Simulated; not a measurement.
# Barriers and T(E) in SiC/TaC

Aim: where the metal's Fermi level sits in the semiconductor's gap in SiC/TaC, and what the stack passes. The semiconductor is SiC zinc blende(111), undoped, with its far face capped by hydrogen, and the metal is TaC rock salt(111), in direct contact. After relaxation the nearest pair at the metal is C–Si at 2.35 Å, at a slant. The common net has a side of 3.097 Å, which strains the semiconductor by +0.0 % and the metal by -2.2 %, against typed lattice constants near PBE's. The first steps treat the bulk crystals alone.

Program: an electronic-structure code. Level of theory: PBE DFT, plane waves, PAW files, in the first sound run; inputs show where later runs differ. Results are calculated unless marked as measured.

Most raw output is cut from this account.

## 1. Starting point

Symmetry: F-43m, No. 216, cubic system. Conventional cell: a = 4.380 Å, b = 4.380 Å, c = 4.380 Å, α = 90.00°, β = 90.00°, γ = 90.00°. Nearest to Si lie 4 C at 1.90 Å. C has 4 Si at 1.90 Å nearest. Farther neighbours are not listed.

## 2. Layer spacing of the electrode, electrode SiC zinc blende(111)

The electrode is held to the junction's net and relaxed along the normal; its spacing is used for the ideal lead layers.

The input, input.yaml:

```yaml
crystal:
  lattice:
    - [3.097, 0.0, 0.0]
    - [-1.5485, 2.6820806755, 0.0]
    - [0.0, 0.0, 7.5866014998]
  atoms:
    - { symbol: Si, position: [0.0, 0.0, 0.0] }
    - { symbol: C, position: [0.0, 0.0, 0.25] }
    - { symbol: Si, position: [0.3333333333, 0.6666666667, 0.3333333333] }
    - { symbol: C, position: [0.3333333333, 0.6666666667, 0.5833333333] }
    - { symbol: Si, position: [0.6666666667, 0.3333333333, 0.6666666667] }
    - { symbol: C, position: [0.6666666667, 0.3333333333, 0.9166666667] }
kpoints:
  mp_grid: { grid: [12, 12, 4] }
scf:
  occupations: { method: fermi_dirac, width: 0.1 }
  max_iter: 150
hamiltonian:
  xc: pbe
relax:
  f_tol: 0.01
  max_steps: 40
  cell: { fix: [a, b, angles] }
```

Launch:

```console
> dft run input.yaml --threads 4 --pin off --max-ram 12288MiB --backend cpu --events-out ev --progress --plain --runs-dir out
```

The job ended after 5.7 s (4 threads of Arm Neoverse V2, shared host; peak memory 0.42 GiB; 21 s of CPU time).

Little changed from the start: no atom moved by 0.005 Å and no cell edge by 0.1 %.

This step gave:

```yaml
free_energy: -2661.4807 eV
fermi_energy: 10.07 eV
pressure: -0.01165 GPa
```

## 3. Layer spacing of the electrode, electrode TaC rock salt(111)

System of this step: TaC. Symmetry: R-3m, No. 166, trigonal system. Conventional cell: a = 3.097 Å, b = 3.097 Å, c = 7.881 Å, α = 90.00°, β = 90.00°, γ = 120.00°. Nearest to Ta lie 6 C at 2.22 Å. Nearest to C lie 6 Ta at 2.22 Å. Farther neighbours are not listed.

input.yaml, the sections that differ from step 2:

```yaml
crystal:
  lattice:
    - [3.097, 0.0, 0.0]
    - [-1.5485, 2.6820806755, 0.0]
    - [0.0, 0.0, 7.8810501371]
  atoms:
    - { symbol: Ta, position: [0.0, 0.0, 0.0] }
    - { symbol: C, position: [0.3333333333, 0.6666666667, 0.1666666667] }
    - { symbol: Ta, position: [0.6666666667, 0.3333333333, 0.3333333333] }
    - { symbol: C, position: [0.0, 0.0, 0.5] }
    - { symbol: Ta, position: [0.3333333333, 0.6666666667, 0.6666666667] }
    - { symbol: C, position: [0.6666666667, 0.3333333333, 0.8333333333] }
# kpoints, scf, hamiltonian, relax: as in step 2
```

The job ended after 5.3 s (4 threads; peak memory 0.44 GiB; 20 s of CPU time).

Little changed from the start: no atom moved by 0.005 Å and no cell edge by 0.1 %.

This step gave:

```yaml
free_energy: -30553.0665 eV
fermi_energy: 20.31 eV
pressure: 9.629 GPa
```

## 4. Relaxing the interfaces

System of this step: SiC/TaC. The cell holds 18 atoms: 9 C, 6 Si, 2 Ta and 1 H. Cell: a = 3.097 Å, b = 3.097 Å, c = 35.654 Å, α = 90.0°, β = 90.0°, γ = 120.0°. Vacuum lies along c.

The bonds at the contact set its dipole, and with it the barrier heights, so the interface is relaxed first in a short slab. The dipole correction removes the field between the unlike outer faces.

The input, input.yaml:

```yaml
crystal:
  lattice:
    - [3.097, 0.0, 0.0]
    - [-1.5485, 2.6820806755, 0.0]
    - [0.0, 0.0, 35.6539356744]
  atoms:
    - { symbol: C, position: [0.0, 0.0, 0.2243791561] }
    - { symbol: Si, position: [0.33333333, 0.66666667, 0.2421111899] }
    - { symbol: C, position: [0.33333333, 0.66666667, 0.2953072913] }
    - { symbol: Si, position: [0.66666667, 0.33333333, 0.313039325] }
    - { symbol: C, position: [0.66666667, 0.33333333, 0.3662354264] }
    - { symbol: Si, position: [0.0, 0.0, 0.3839674601] }
    - { symbol: C, position: [0.0, 0.0, 0.4378184576] }
    - { symbol: Si, position: [0.33333333, 0.66666667, 0.4555504914] }
    - { symbol: C, position: [0.33333333, 0.66666667, 0.5087465927] }
    - { symbol: Si, position: [0.66666667, 0.33333333, 0.5264786265] }
    - { symbol: C, position: [0.66666667, 0.33333333, 0.5796747278] }
    - { symbol: Si, position: [0.0, 0.0, 0.5974067616] }
    - { symbol: C, position: [0.33333333, 0.66666667, 0.6282588956] }
    - { symbol: Ta, position: [0.66666667, 0.33333333, 0.6650993826] }
    - { symbol: C, position: [0.0, 0.0, 0.7019398697] }
    - { symbol: Ta, position: [0.33333333, 0.66666667, 0.7387803568] }
    - { symbol: C, position: [0.66666667, 0.33333333, 0.7756208439] }
    - { symbol: H, position: [0.0, 0.0, 0.1935270222] }
kpoints:
  mp_grid: { grid: [8, 8, 1] }
scf:
  occupations: { method: fermi_dirac, width: 0.1 }
  max_iter: 150
hamiltonian:
  xc: pbe
efield:
  axis: 3
  dipole_correction: true
relax:
  f_tol: 0.04
  max_steps: 60
output:
  forces: true
```

Run time: 26 s. Hardware: 4 threads; peak memory 0.77 GiB.

The steps of the relaxation:

```
step  energy less that of the first step (eV)  largest force component (eV/Å)
   1                                   0.0000                          3.5039
   2                                  -1.1825                          1.4636
   3                                  -1.3604                          0.6466
   4                                  -1.3784                          0.1489
   5                                  -1.3798                          0.0502
   6                                  -1.3800                          0.0136
```

Forces are held to the 6 operations that the run works with; a distortion that breaks them can't arise in this run.

The atoms that moved most (Å):

```
atom     dx     dy      dz  length
 C13  0.000  0.000   0.382   0.382
Ta16  0.000  0.000   0.378   0.378
Ta14  0.000  0.000   0.297   0.297
 C15  0.000  0.000   0.269   0.269
  C7  0.000  0.000  -0.139   0.139
  C9  0.000  0.000  -0.139   0.139
 C11  0.000  0.000  -0.137   0.137
 Si8  0.000  0.000  -0.136   0.136
```

The relaxed structure:

```cif
data_structure
_symmetry_space_group_name_H-M 'P 1'
_symmetry_Int_Tables_number 1
_cell_length_a 3.0970
_cell_length_b 3.0970
_cell_length_c 35.6539
_cell_angle_alpha 90.000
_cell_angle_beta 90.000
_cell_angle_gamma 120.000
_cell_volume 296.16
loop_
_atom_site_label
_atom_site_type_symbol
_atom_site_fract_x
_atom_site_fract_y
_atom_site_fract_z
_atom_site_occupancy
C1 C 0.00000 0.00000 0.22218 1
Si2 Si 0.33333 0.66667 0.23892 1
C3 C 0.33333 0.66667 0.29206 1
Si4 Si 0.66667 0.33333 0.30986 1
C5 C 0.66667 0.33333 0.36301 1
Si6 Si 0.00000 0.00000 0.38079 1
C7 C 0.00000 0.00000 0.43393 1
Si8 Si 0.33333 0.66667 0.45175 1
C9 C 0.33333 0.66667 0.50486 1
Si10 Si 0.66667 0.33333 0.52285 1
C11 C 0.66667 0.33333 0.57583 1
Si12 Si 0.00000 0.00000 0.59631 1
C13 C 0.33333 0.66667 0.63896 1
Ta14 Ta 0.66667 0.33333 0.67342 1
C15 C 0.00000 0.00000 0.70947 1
Ta16 Ta 0.33333 0.66667 0.74937 1
C17 C 0.66667 0.33333 0.77922 1
H18 H 0.00000 0.00000 0.19116 1
```

Numbers from this step:

```yaml
free_energy: -25953.2111 eV
fermi_energy: 4.981 eV
work_function_upper_face: 7.045 eV
work_function_lower_face: 3.781 eV
dipole_moment: -0.1499 e·Å
dipole_field: -0.09157 V/Å
```

The largest force component on a free atom ends at 0.014 eV/Å. The work functions of the outer faces are 3.78 and 7.05 eV.

## 5. The contact's transmission, atomic planes in the barrier 6, gap between the electrodes 9.21 Å

This step: PBE DFT, plane waves, PAW files; ballistic transmission by layer matching between semi-infinite leads.

System of this step: SiC/TaC. The cell holds 46 atoms: 23 C, 13 Si, 9 Ta and 1 H. Cell: a = 3.097 Å, b = 3.097 Å, c = 85.207 Å, α = 90.0°, β = 90.0°, γ = 120.0°. Regions: left electrode, 20 atoms (10 C and 10 Si); barrier, 6 atoms (3 C and 3 Si); right electrode, 19 atoms (10 C and 9 Ta). Vacuum lies along c.

The semiconductor is one lead and the metal the other. The lead's open channels mark its band edges against the Fermi level.

The input, input.yaml:

```yaml
crystal:
  lattice:
    - [3.097, 0.0, 0.0]
    - [-1.5485, 2.6820806755, 0.0]
    - [0.0, 0.0, 85.2073763053]
  atoms:
    - { symbol: C, position: [0.66666667, 0.33333333, 0.1772147043] }
    - { symbol: Si, position: [0.0, 0.0, 0.1846331857] }
    - { symbol: C, position: [0.0, 0.0, 0.2068913889] }
    - { symbol: Si, position: [0.33333333, 0.66666667, 0.2143098703] }
    - { symbol: C, position: [0.33333333, 0.66666667, 0.2365680735] }
    - { symbol: Si, position: [0.66666667, 0.33333333, 0.2439865549] }
    - { symbol: C, position: [0.66666667, 0.33333333, 0.2662447581] }
    - { symbol: Si, position: [0.0, 0.0, 0.2736632395] }
[... 34 atom lines left out ...]
    - { symbol: C, position: [0.66666667, 0.33333333, 0.8048905857] }
    - { symbol: Ta, position: [0.0, 0.0, 0.8202927809] }
    - { symbol: C, position: [0.33333333, 0.66666667, 0.8356949761] }
    - { symbol: H, position: [0.66666667, 0.33333333, 0.1643050239] }
kpoints:
  mp_grid: { grid: [12, 12, 1] }
scf:
  occupations: { method: fermi_dirac, width: 0.1 }
  max_iter: 150
hamiltonian:
  xc: pbe
efield:
  axis: 3
  dipole_correction: true
output:
  transmission:
    kmesh: [18, 18]
    e_range: [-2.5, 2.5]
    de: 0.05
    leads: [[8, 10], [35, 37]]
  dos: { projected: true, e_range: [-6, 5], de: 0.05 }
  write_potential: true
  write_density: true
  volumetric_format: npy
  elf: true
```

The job ended after 5.3 min (4 threads; peak memory 4.2 GiB; 21 min of CPU time).

This step gave:

```yaml
free_energy: -103453.4410 eV
fermi_energy: 7.695 eV
level_to_which_the_leads_are_filled: 0 eV from the Fermi level
transmission_at_the_fermi_level_a_spin_zone_mean: 0
channels_of_the_lower_lead: 0
channels_of_the_upper_lead: 1.204
potential_step_in_the_lower_lead: 33 meV
potential_step_in_the_upper_lead: 19.2 meV
work_function_upper_face: 6.670 eV
work_function_lower_face: 3.768 eV
dipole_moment: -0.1332 e·Å
dipole_field: -0.03407 V/Å
```

One spin. Table of transmission, zone mean by energy, zero at the Fermi level:

energy (eV), transmission, zone mean and a bar:
```
   -2.400      0.196 ##################
   -2.300      0.223 #####################
   -2.200      0.183 #################
   -2.000      0.186 #################
   -1.800      0.243 #######################
   -1.600      0.275 ##########################
   -1.450      0.321 ##############################
   -1.400      0.278 ##########################
   -1.200      0.232 ######################
   -1.000      0.169 ################
   -0.800      0.151 ##############
   -0.600      0.120 ###########
   -0.400      0.028 ###
   -0.200      0.000 
    0.000      0.000 
    0.200      0.000 
    0.400      0.000 
    0.600      0.000 
    0.800      0.000 
    1.000      0.000 
    1.200      0.000 
    1.400      0.001 
    1.600      0.002 
    1.800      0.005 
    2.000      0.009 #
    2.200      0.014 #
    2.400      0.031 ###
```

One spin. Table of open channels, zone mean by energy, zero at the Fermi level:

```
energy (eV)  lower lead  upper lead
     -2.400        1.63       0.389
     -2.200        1.67       0.333
     -2.000        1.52       0.333
     -1.800        1.41       0.380
     -1.600        1.35       0.552
     -1.400        1.10       0.645
     -1.200       0.769       0.830
     -1.000       0.583       0.880
     -0.800       0.435       0.917
     -0.600       0.287        1.06
     -0.400      0.0648        1.06
     -0.200           0        1.11
      0.000           0        1.20
      0.200           0        1.28
      0.400           0        1.37
      0.600           0        1.43
      0.800           0        1.43
      1.000           0        1.65
      1.200      0.0278        1.77
      1.400      0.0648        1.84
      1.600       0.120        1.54
      1.800       0.176        1.86
      2.000       0.213        2.06
      2.200       0.306        2.14
      2.400       0.343        2.25
```

Projected DOS an atom over height of the atomic layer and energy from the Fermi level. Layers: H C Si C Si C Si C Si C Si C Si C Si C Si C Si C Si C Si C Si C Si C Ta C Ta C Ta C Ta C Ta C Ta C Ta C Ta C Ta C; projections on atoms miss part of the total, and the computed bands can run out at the top of the range; a column is the mean of 3 neighbouring layers, the last of those left over.

Ten even steps from '_' (0.00 states/eV) to '@' (1.63 states/eV), each cell a mean:
```
........::..::....--::..::..++::
....::............==++--++--++..
..________________--**==**==++..
____..__..______..--++--++--==..
________________..--++--++--++::
__________________::++--++::--::
__________________::--::--::::..
__________________..::::--::::::
__________________..::::::::::--
__________________..::..::....++
__________________......::..::%%
__..__..__....::::--........::++
..::..::..::..----==........::**
..--::--::--::--....________..--
::--::--::--::--....__..__....--
::--::--::--::--::......__..::==
..----------::--::::............
..--::--::--::::::::::::::::--__
..::::::::::::::::==========**..
::::::::..::..::..**@@@@@@@@**__
::::::::..::..::::--++++++**--__
__..........__....::::::::::::__
```
Columns: height of the atomic layer (Å) from 14.9 to 71.2 (not evenly spaced); rows upwards: energy from the Fermi level (eV) from -6 to 5.

ELF in the ca plane at fractional y = 0.333, with atoms of C and Si and Ta and H within 0.2 Å of it. It is the smooth field of the valence electrons, not physical close to the nuclei.

Values in units of 1e-1, 5 rows by 16 columns, each cell a mean:
```
0.0 0.0 0.0 0.0 0.0 0.2 4.5 8.1 7.0 6.2 1.5 3.5 1.6 4.9 4.4 6.9
0.0 0.0 0.0 0.0 0.0 0.5 7.3 9.9 4.5 5.0 0.4 0.7 0.6 2.3 3.2 8.0
0.0 0.0 0.0 0.0 0.0 0.2 4.5 8.1 6.9 6.2 1.4 3.4 1.7 4.9 4.3 6.9
0.0 0.0 0.0 0.0 0.0 0.0 0.4 1.4 4.6 4.6 4.8 8.2 3.9 6.0 5.3 2.4
0.0 0.0 0.0 0.0 0.0 0.0 0.3 1.2 4.4 4.5 4.9 8.3 3.9 6.0 5.3 2.2
```
Columns run along c (16.0 Å, from fractional 0.08 to 0.26 of the cell), rows up along a (3.1 Å). Atoms in or near the plane, at fractional coordinates: C at (0.18, 0.67), Si at (0.24, 0.67), H at (0.16, 0.67).

Electrostatic potential energy in the ca plane at fractional y = 0.333, with atoms of C and Si and Ta and H within 0.2 Å of it. With pseudopotentials it is smooth inside the atoms' cores, unlike the true potential.

Ten even steps from '0' (-56 eV) to '9' (10 eV), each cell a mean:
```
99999998667998889999986446899988888888889997
99999985113784149999973003689999851379999985
99999984002771028999961001689999830069999984
99999986214885259999973003699999862379999986
99999998768999889999986556899888888888889998
98889999999999988899999888998876789987678999
88889999999999987899999999998766789986668899
98899999999999988899998888999877789987678999
```
Columns run along c (16.0 Å, from fractional 0.47 to 0.66 of the cell; values clipped at the 3rd and 97th percentile), rows up along a (3.1 Å). Atoms in or near the plane, at fractional coordinates: Si at (0.51, 0.67), C at (0.53, 0.67), Ta at (0.57, 0.67), C at (0.62, 0.67).

Valence density in the ca plane at fractional y = 0.333, with atoms of C and Si and Ta and H within 0.2 Å of it. It is the smooth field of the valence electrons, not physical close to the nuclei.

Values in e/Å³, 5 rows by 16 columns, each cell a mean:
```
0.0 0.0 0.0 0.0 0.0 0.0 0.0 0.3 0.9 0.5 0.1 0.2 0.1 0.3 0.3 0.6
0.0 0.0 0.0 0.0 0.0 0.0 0.0 1.0 1.7 0.7 0.1 0.1 0.1 0.2 0.2 1.1
0.0 0.0 0.0 0.0 0.0 0.0 0.0 0.3 1.0 0.5 0.1 0.2 0.1 0.3 0.3 0.6
0.0 0.0 0.0 0.0 0.0 0.0 0.0 0.0 0.3 0.3 0.3 0.6 0.3 0.4 0.3 0.2
0.0 0.0 0.0 0.0 0.0 0.0 0.0 0.0 0.3 0.3 0.3 0.6 0.3 0.4 0.3 0.2
```
Columns run along c (16.0 Å, from fractional 0.08 to 0.26 of the cell), rows up along a (3.1 Å). Atoms in or near the plane, at fractional coordinates: C at (0.18, 0.67), Si at (0.24, 0.67), H at (0.16, 0.67).

The semiconductor's channels close between -0.35 and +1.05 eV. In the worse lead the potential repeats within 33 meV, which the program flags as too much for a lead, so a field runs through the lead, as a polar stacking gives, or the lead is short.

(Part 1 of 2 ends here.)

[Logs are printed without paths, hosts, clocks, repeated set-up lines and the standing remarks that a program may print on its own settings, such as how far it seeks lower states.]

[Hosts, paths, dates, database ids (printed as entryN), source tags and the programs' standing remarks are cut or masked in the printed files.]
